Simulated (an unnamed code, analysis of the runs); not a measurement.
# Scatterers in a linear Pb chain

Wanted: T(E), conductance and thermopower of the chain with each of a few defects.

Calculated with the unnamed code; DFT RPBE, plane waves, PAW; relaxation of a chain's period, in the first sound run; inputs show where later runs differ.

Report form: the programs' logs are mostly left out.

## Step 1: Set-up

The cell holds 1 atom: 1 Pb. Its edges and angles: a = 7.500 Å, b = 7.500 Å, c = 2.716 Å, α = 90.0°, β = 90.0°, γ = 90.0°. Vacuum lies along a and b. The structure's axis is c.

## Step 2: Relaxing the period

Band widths follow the bond lengths, so the chain is relaxed first. The atoms and the third cell vector are free; the box across stays fixed as vacuum. Moments are seeded so that a magnetic state can form if it lies lower. A Fermi-Dirac smearing is set since the result may be a metal. The pressure printed is a third of the stress's trace over the whole box, vacuum included; only the stress along the axis is relaxed.

input.yaml

```yaml
crystal:
  lattice:
    - [7.5, 0.0, 0.0]
    - [0.0, 7.5, 0.0]
    - [0.0, 0.0, 2.7156]
  atoms:
    - { symbol: Pb, position: [0.5, 0.5, 0.0], spin: 0.5 }
magnetization:
  spin_polarized: true
kpoints:
  mp_grid: { grid: [1, 1, 30] }
scf:
  occupations: { method: fermi_dirac, width: 0.05 }
hamiltonian:
  xc: rpbe
relax:
  cell: { fix: [a, b, alpha, beta, gamma] }
  max_steps: 60
```

On the command line:

```sh
$ dft run input.yaml --threads 4 --pin off --max-ram 8192MiB --backend cpu --events-out ev --progress --plain --runs-dir out
```

Run time: 7.8 s. Hardware: 4 threads of Arm Neoverse V2, shared host; peak memory 0.42 GiB.

The steps of the relaxation:

```tsv
step	energy less that of the first step (eV)	largest force component (eV/Å)	pressure (GPa)	volume (Å³)
1	0.0000	0.0000	1.53	152.75
2	-0.1058	0.0000	0.58	160.20
3	-0.1224	0.0000	0.41	163.21
4	-0.1288	0.0000	0.13	167.09
5	-0.1292	0.0000	0.20	166.27
6*	-0.1295	0.0000	0.20	166.27
```

Relaxation steps marked * repeat the geometry before them on a plane-wave basis chosen anew for their cell, so energy and pressure can jump there.

```tsv
cell as run	before	after	change
c (Å)	2.716	2.956	+8.9 %
```

Final coordinates:

```cif
data_structure
_symmetry_space_group_name_H-M 'P 1'
_symmetry_Int_Tables_number 1
_cell_length_a 7.5000
_cell_length_b 7.5000
_cell_length_c 2.9559
_cell_angle_alpha 90.000
_cell_angle_beta 90.000
_cell_angle_gamma 90.000
_cell_volume 166.27
loop_
_atom_site_label
_atom_site_type_symbol
_atom_site_fract_x
_atom_site_fract_y
_atom_site_fract_z
_atom_site_occupancy
Pb1 Pb 0.50000 0.50000 0.00000 1
```

This step gave:

| Item | Value |
| --- | --- |
| energy at zero smearing | -11920.5271 eV |
| cell length along the wire | 2.956 Å |

The cell's length comes to 2.956 Å with no moment.

## Step 3: The wire at its relaxed period

This step: DFT RPBE, plane waves, PAW; channels and complex bands of a perfect chain (unnamed code).

At the relaxed period the Bloch states of the perfect chain are found at each energy: those that move forward count the open channels, and those that decay describe how a disturbance dies away inside the wire itself. An energy step of 0.035 eV is under the 0.039 eV that the program asks for its thermal average at 300 K.

input.yaml, the sections that differ from step 2:

```yaml
crystal:
  lattice:
    - [7.5, 0.0, 0.0]
    - [0.0, 7.5, 0.0]
    - [0.0, 0.0, 2.9559489584]
  atoms:
    - { symbol: Pb, position: [0.5, 0.5, 0.0] }
kpoints:
  mp_grid: { grid: [1, 1, 28] }
output:
  transmission:
    e_range: [-2, 2]
    de: 0.035
    kmesh: [1, 1]
    reduced_basis: true
    leads: [[0, 0]]
# scf, hamiltonian: as in step 2
# magnetization: removed
# relax: removed
```

Elapsed: 7.5 s, on 4 threads; peak memory 0.41 GiB.

This step gave:

* energy at zero smearing: -11920.5171 eV
* channels at the energy nearest the Fermi level, one spin: 3
* conductance of the lead as this run defines it: 3.000 G₀
* band gap: 0 eV

Open channels of the lead, one spin against energy, zero at the Fermi level:

```tsv
energy (eV)	open channels of the lead, one spin
-2.000	1
-1.895	1
-1.790	1
-1.685	1
-1.615	1
-1.510	1
-1.405	1
-1.300	1
-1.195	1
-1.090	1
-0.985	1
-0.915	1
-0.810	1
-0.705	1
-0.600	3
-0.495	3
-0.390	3
-0.285	3
-0.215	3
-0.110	3
-0.005	3
0.100	3
0.205	3
0.310	3
0.415	3
0.485	3
0.590	3
0.695	3
0.800	3
0.905	3
1.010	3
1.115	3
1.185	3
1.290	3
1.395	3
1.500	3
1.605	3
1.710	3
1.815	3
1.885	3
```

The slowest values at each energy, most degenerate partners merged, listed up to 1.5 1/Å. Table of Im kz of the slowest decaying states by energy, zero at the Fermi level:

```tsv
energy (eV)	decay 1 (Å⁻¹)	decay 2 (Å⁻¹)	decay 3 (Å⁻¹)	decay 4 (Å⁻¹)
-2.000	0.529	1.10	1.27	1.36
-1.790	0.488	1.07	1.25	1.34
-1.615	0.451	1.05	1.23	1.33
-1.405	0.401	1.02	1.21	1.31
-1.195	0.343	0.997	1.18	1.29
-0.985	0.271	0.968	1.16	1.27
-0.810	0.189	0.943	1.14	1.26
-0.600	0.912	1.11	1.24	1.33
-0.390	0.880	1.09	1.22	1.31
-0.215	0.853	1.07	1.20	1.29
-0.005	0.819	1.04	1.18	1.26
0.205	0.783	1.01	1.16	1.24
0.415	0.746	0.984	1.14	1.22
0.590	0.713	0.960	1.12	1.20
0.800	0.672	0.930	1.10	1.17
1.010	0.629	0.899	1.08	1.15
1.185	0.590	0.873	1.06	1.12
1.395	0.540	0.839	1.04	1.10
1.605	0.484	0.805	1.01	1.07
1.815	0.421	0.769	0.990	1.04
```

By hand: the program gives 4.1323 × 10^14 S/m² over the cell's cross-section of 56.25 Å² = 5.625 × 10^-19 m², so one cell conducts 2.324 × 10^-4 S. Divided by G0 = 2e²/h = 7.748 × 10^-5 S this is 3.00 G0, a resistance of 4.30 kΩ.

At the computed energy nearest the Fermi level there are 3 channels a spin, and the thermal average gives 3.00 G₀.

## Step 4: Relaxation of the scattering region

This step: DFT RPBE, plane waves, PAW; relaxation of a junction in a chain, ends held (unnamed code).

System of this step: linear Pb chain, one Pb replaced by Li. The cell holds 12 atoms: 11 Pb and 1 Li. Cell: a = 7.500 Å, b = 7.500 Å, c = 35.147 Å, α = 90.0°, β = 90.0°, γ = 90.0°. Regions: held atoms, 8 atoms (8 Pb); free atoms, 4 atoms (3 Pb and 1 Li). Vacuum lies along a and b. The structure's axis is c.

4 atoms at the defect are free to relax, while 8 stay where the perfect chain has them, so that the ends still repeat as a lead.

input.yaml

```yaml
crystal:
  lattice:
    - [7.5, 0.0, 0.0]
    - [0.0, 7.5, 0.0]
    - [0.0, 0.0, 35.147387501]
  atoms:
    - { symbol: Pb, position: [0.5, 0.5, 0.0] }
    - { symbol: Pb, position: [0.5, 0.5, 0.084101527] }
    - { symbol: Pb, position: [0.5, 0.5, 0.168203054] }
    - { symbol: Pb, position: [0.5, 0.5, 0.252304581] }
    - { symbol: Pb, position: [0.5, 0.5, 0.336406108] }
    - { symbol: Pb, position: [0.5, 0.5, 0.420507635] }
    - { symbol: Li, position: [0.5, 0.5, 0.5] }
    - { symbol: Pb, position: [0.5, 0.5, 0.579492365] }
    - { symbol: Pb, position: [0.5, 0.5, 0.663593892] }
    - { symbol: Pb, position: [0.5, 0.5, 0.747695419] }
    - { symbol: Pb, position: [0.5, 0.5, 0.831796946] }
    - { symbol: Pb, position: [0.5, 0.5, 0.915898473] }
kpoints:
  mp_grid: { grid: [1, 1, 2] }
scf:
  occupations: { method: fermi_dirac, width: 0.05 }
hamiltonian:
  xc: rpbe
relax:
  constraints: [{ sites: [0, 1, 2, 3, 8, 9, 10, 11] }]
  f_tol: 0.03
  max_steps: 40
```

Elapsed: 19 s, on 4 threads; peak memory 2.3 GiB.

Relaxation path:

```tsv
step	energy less that of the first step (eV)	largest force component (eV/Å)
1	0.0000	0.7696
2	-0.1044	0.1736
3	-0.1075	0.0229
4	-0.1075	0.0230
```

The atoms that moved most (Å):

```tsv
atom	dx	dy	dz	length
Pb8	0.000	0.000	0.131	0.131
Pb6	0.000	0.000	-0.106	0.106
Pb5	0.000	0.000	0.024	0.024
Li7	0.000	0.000	0.011	0.011
```

Numbers from this step:

```yaml
energy_at_zero_smearing: -131330.4922 eV
```

The largest force component on a free atom ends at 0.023 eV/Å, under the limit of 0.03. Li ends nearest to Pb at 2.91 Å and Pb at 2.91 Å.

## Step 5: Transmission, defect one Pb replaced by Li

This step: DFT RPBE, plane waves, PAW; transmission of a junction in a chain (unnamed code).

The cell is now read as a scatterer between two semi-infinite leads, named by two sites one period apart. The scattering states in its self-consistent potential are matched to the leads' states at each energy. One point across is taken, as for a wire in vacuum.

input.yaml

```yaml
crystal:
  lattice:
    - [7.5, 0.0, 0.0]
    - [0.0, 7.5, 0.0]
    - [0.0, 0.0, 35.147387501]
  atoms:
    - { symbol: Pb, position: [0.5, 0.5, 0.0] }
    - { symbol: Pb, position: [0.5, 0.5, 0.084101527] }
    - { symbol: Pb, position: [0.5, 0.5, 0.168203054] }
    - { symbol: Pb, position: [0.5, 0.5, 0.252304581] }
    - { symbol: Pb, position: [0.5, 0.5, 0.3370820939] }
    - { symbol: Pb, position: [0.5, 0.5, 0.4174900839] }
    - { symbol: Li, position: [0.5, 0.5, 0.5003109328] }
    - { symbol: Pb, position: [0.5, 0.5, 0.583219348] }
    - { symbol: Pb, position: [0.5, 0.5, 0.663593892] }
    - { symbol: Pb, position: [0.5, 0.5, 0.747695419] }
    - { symbol: Pb, position: [0.5, 0.5, 0.831796946] }
    - { symbol: Pb, position: [0.5, 0.5, 0.915898473] }
kpoints:
  mp_grid: { grid: [1, 1, 4] }
scf:
  occupations: { method: fermi_dirac, width: 0.05 }
hamiltonian:
  xc: rpbe
output:
  transmission:
    e_range: [-2, 2]
    de: 0.035
    kmesh: [1, 1]
    reduced_basis: true
    leads: [[11, 0]]
  dos: { projected: true, e_range: [-4, 3] }
  write_potential: true
  write_density: true
  volumetric_format: npy
```

The job ended after 44 s (4 threads; peak memory 2.4 GiB).

This step gave:

| Property | Result |
| --- | --- |
| energy at zero smearing | -131330.4667 eV |
| transmission at the energy nearest the Fermi level, one spin | 0.4112 |
| step of the lead's Hamiltonian | 94.2 meV |
| conductance of the junction | 0.4024 G₀ |

Table of transmission, one spin by energy, zero at the Fermi level:

```tsv
energy (eV)	transmission, one spin
-2.000	0.0290
-1.895	0.0376
-1.790	0.0444
-1.685	0.0496
-1.615	0.0525
-1.510	0.0564
-1.405	0.0600
-1.300	0.0636
-1.195	0.0676
-1.090	0.0720
-0.985	0.0769
-0.915	0.0805
-0.810	0.0864
-0.705	0.0929
-0.600	0.106
-0.495	0.166
-0.390	0.179
-0.285	0.219
-0.215	0.273
-0.110	0.379
-0.005	0.411
0.100	0.364
0.205	0.322
0.310	0.305
0.415	0.306
0.485	0.313
0.590	0.331
0.695	0.354
0.800	0.382
0.905	0.412
1.010	0.448
1.115	0.492
1.185	0.527
1.290	0.593
1.395	0.678
1.500	0.789
1.605	0.928
1.710	1.09
1.815	1.26
1.885	1.36
```

The open channels of the lead, one spin by energy, zero at the Fermi level:

```tsv
energy (eV)	open channels of the lead, one spin
-2.000	1
-1.790	1
-1.615	1
-1.405	1
-1.195	1
-0.985	1
-0.810	1
-0.600	3
-0.390	3
-0.215	3
-0.005	3
0.205	3
0.415	3
0.590	3
0.800	3
1.010	3
1.185	3
1.395	3
1.605	3
1.815	3
```

Projected DOS an atom over height of the atomic layer and energy from the Fermi level. Layers: Pb Pb Pb Pb Pb Pb Li Pb Pb Pb Pb Pb (hydrogen named only where alone); broadened by a Gaussian of 0.15 eV, since few k-points sample the long cell.

Ten even steps from '0' (0.00 states/eV) to '9' (3.13 states/eV), each cell a mean:
```
033042023033
413223132241
514314141341
140503040404
241404040414
525328082352
456369195365
766786068766
656642034765
221112021112
100001010000
000000000000
001111011110
001111011110
111100000111
000000000000
000000000000
000000000000
000000000000
000000000000
000000000000
000000000000
```
Columns: height of the atomic layer (Å) from 0 to 32.2; rows upwards: energy from the Fermi level (eV) from -3.98 to 1.47.

By hand: the program gives 5.5430 × 10^13 S/m² over the cell's cross-section of 56.25 Å² = 5.625 × 10^-19 m², so one cell conducts 3.118 × 10^-5 S. Divided by G0 = 2e²/h = 7.748 × 10^-5 S this is 0.402 G0, a resistance of 32.1 kΩ.

The conductance is 0.402 G₀, with 3 channels a spin open in the lead. The lead's Hamiltonian steps by 94.2 meV, which the program calls too much for a lead. The largest term of the program's error estimate is 15 %.

## Step 6: Conductance and thermopower from T(E)

This step: Landauer integrals over the computed T(E), interpolated linearly between its energies (analysis of the runs above).

Conductance and thermopower are moments of T(E) over the thermal window; sliding the window along E stands for a gate that leaves T(E) rigid.

This step gave:

```
conductance at 300 K, interpolated from T(E) : 0.4017 G₀
thermopower at 300 K                         : 2.559 μV/K
Lorenz number over L0                        : 0.9463
```

T(E) held rigid; rough near sharp steps of T(E). Conductance at 300 K against shift of the leads' level:

shift of the leads' level (eV), conductance at 300 K (G₀) and a bar:
```
     -1.6      0.053 
     -1.4      0.060 
     -1.2      0.067 
     -1.0      0.076 #
     -0.8      0.087 #
     -0.6      0.113 ##
     -0.4      0.180 ####
     -0.2      0.291 ########
      0.0      0.402 ############
      0.2      0.326 #########
      0.4      0.306 #########
      0.6      0.334 ##########
      0.8      0.382 ###########
      1.0      0.445 ##############
      1.2      0.538 #################
      1.4      0.686 ######################
      1.6      0.924 ##############################
```

T(E) held rigid; rough near sharp steps of T(E). Table of thermopower at 300 K by shift of the leads' level:

```tsv
shift of the leads' level (eV)	thermopower at 300 K (μV/K)
-1.65	-6.04
-1.55	-4.87
-1.40	-4.21
-1.30	-4.17
-1.20	-4.30
-1.10	-4.49
-0.95	-4.79
-0.85	-4.97
-0.75	-5.63
-0.65	-13.4
-0.50	-16.5
-0.40	-9.36
-0.30	-18.6
-0.15	-18.9
-0.05	-4.34
0.05	7.05
0.15	8.29
0.30	2.13
0.40	-1.23
0.50	-3.28
0.65	-4.74
0.75	-5.14
0.85	-5.43
0.95	-5.83
1.10	-6.87
1.20	-7.84
1.30	-8.95
1.40	-10.1
1.55	-11.3
1.65	-11.2
```

The two levels move by half the bias each and T(E) is held rigid. Table of current from the zero-bias T(E) by bias:

```tsv
bias (V)	current from the zero-bias T(E) (μA)
0.000	0
0.100	3.09
0.200	6.06
0.300	8.82
0.400	11.3
0.500	13.6
0.600	15.7
0.700	17.7
0.800	19.6
0.900	21.5
1.000	23.3
1.100	25.1
1.200	26.9
1.300	28.6
1.400	30.3
1.500	32.1
1.600	33.9
1.700	35.7
1.800	37.6
1.900	39.5
2.000	41.5
```

By hand, Mott's formula: S = −(π²k²T/3e) d ln T/dE, and π²k²T/3e = 7.33 μV/K × eV at 300 K. The computed T is 0.403 at -0.075 eV and 0.382 at +0.065 eV, so d ln T/dE ≈ -0.381 per eV and S ≈ 2.79 μV/K, against 2.56 from the integrals.

The thermopower is 2.56 μV/K. The Lorenz ratio is 0.95, where the Wiedemann-Franz law gives 1. Moving the level by up to 0.1 eV either way gives -12 to 8.8 μV/K.

## Step 7: Transmission, defect one atom moved sideways, not relaxed

This step: DFT RPBE, plane waves, PAW; transmission of a junction in a chain (unnamed code).

System of this step: linear Pb chain, one atom moved sideways, not relaxed. The cell holds 12 atoms: 12 Pb. Its edges and angles: a = 7.500 Å, b = 7.500 Å, c = 35.471 Å, α = 90.0°, β = 90.0°, γ = 90.0°. Regions: held atoms, 8 atoms (8 Pb); free atoms, 4 atoms (4 Pb). Vacuum lies along a and b. The structure's axis is c.

The transmission is computed for this geometry in the same way.

input.yaml, the sections that differ from step 5:

```yaml
crystal:
  lattice:
    - [7.5, 0.0, 0.0]
    - [0.0, 7.5, 0.0]
    - [0.0, 0.0, 35.471387501]
  atoms:
    - { symbol: Pb, position: [0.5, 0.5, 0.0] }
    - { symbol: Pb, position: [0.5, 0.5, 0.083333333] }
    - { symbol: Pb, position: [0.5, 0.5, 0.166666667] }
    - { symbol: Pb, position: [0.5, 0.5, 0.25] }
    - { symbol: Pb, position: [0.5, 0.5, 0.333333333] }
    - { symbol: Pb, position: [0.5, 0.5, 0.416666667] }
    - { symbol: Pb, position: [0.553333333, 0.5, 0.5] }
    - { symbol: Pb, position: [0.5, 0.5, 0.583333333] }
    - { symbol: Pb, position: [0.5, 0.5, 0.666666667] }
    - { symbol: Pb, position: [0.5, 0.5, 0.75] }
    - { symbol: Pb, position: [0.5, 0.5, 0.833333333] }
    - { symbol: Pb, position: [0.5, 0.5, 0.916666667] }
# kpoints, scf, hamiltonian, output: as in step 5
```

Elapsed: 42 s, on 4 threads; peak memory 2.5 GiB.

This step gave:

| Item | Value |
| --- | --- |
| energy at zero smearing | -143046.3198 eV |
| transmission at the energy nearest the Fermi level, one spin | 2.984 |
| step of the lead's Hamiltonian | 5.4 meV |
| conductance of the junction | 2.984 G₀ |

Table of transmission, one spin by energy, zero at the Fermi level:

```tsv
energy (eV)	transmission, one spin
-2.000	0.992
-1.895	0.993
-1.790	0.994
-1.685	0.994
-1.615	0.994
-1.510	0.994
-1.405	0.994
-1.300	0.993
-1.195	0.993
-1.090	0.991
-0.985	0.989
-0.915	0.987
-0.810	0.980
-0.705	0.949
-0.600	2.62
-0.495	2.85
-0.390	2.91
-0.285	2.95
-0.215	2.96
-0.110	2.98
-0.005	2.98
0.100	2.99
0.205	2.99
0.310	2.99
0.415	3.00
0.485	3.00
0.590	3.00
0.695	3.00
0.800	3.00
0.905	3.00
1.010	3.00
1.115	3.00
1.185	2.99
1.290	2.99
1.395	2.99
1.500	2.99
1.605	2.98
1.710	2.98
1.815	2.97
1.885	2.97
```

The open channels of the lead, one spin by energy, zero at the Fermi level:

energy (eV), open channels of the lead, one spin and a bar from the least value:
```
   -2.000       1.00 
   -1.790       1.00 
   -1.615       1.00 
   -1.405       1.00 
   -1.195       1.00 
   -0.985       1.00 
   -0.810       1.00 
   -0.600       3.00 ##############################
   -0.390       3.00 ##############################
   -0.215       3.00 ##############################
   -0.005       3.00 ##############################
    0.205       3.00 ##############################
    0.415       3.00 ##############################
    0.590       3.00 ##############################
    0.800       3.00 ##############################
    1.010       3.00 ##############################
    1.185       3.00 ##############################
    1.395       3.00 ##############################
    1.605       3.00 ##############################
    1.815       3.00 ##############################
```

[end of part 1 of 2]

[Logs are printed without paths, hosts, clocks, repeated set-up lines and the standing remarks that a program may print on its own settings, such as how far it seeks lower states.]

[Hosts, paths, dates, database ids (printed as entryN), source tags and the programs' standing remarks are cut or masked in the printed files.]
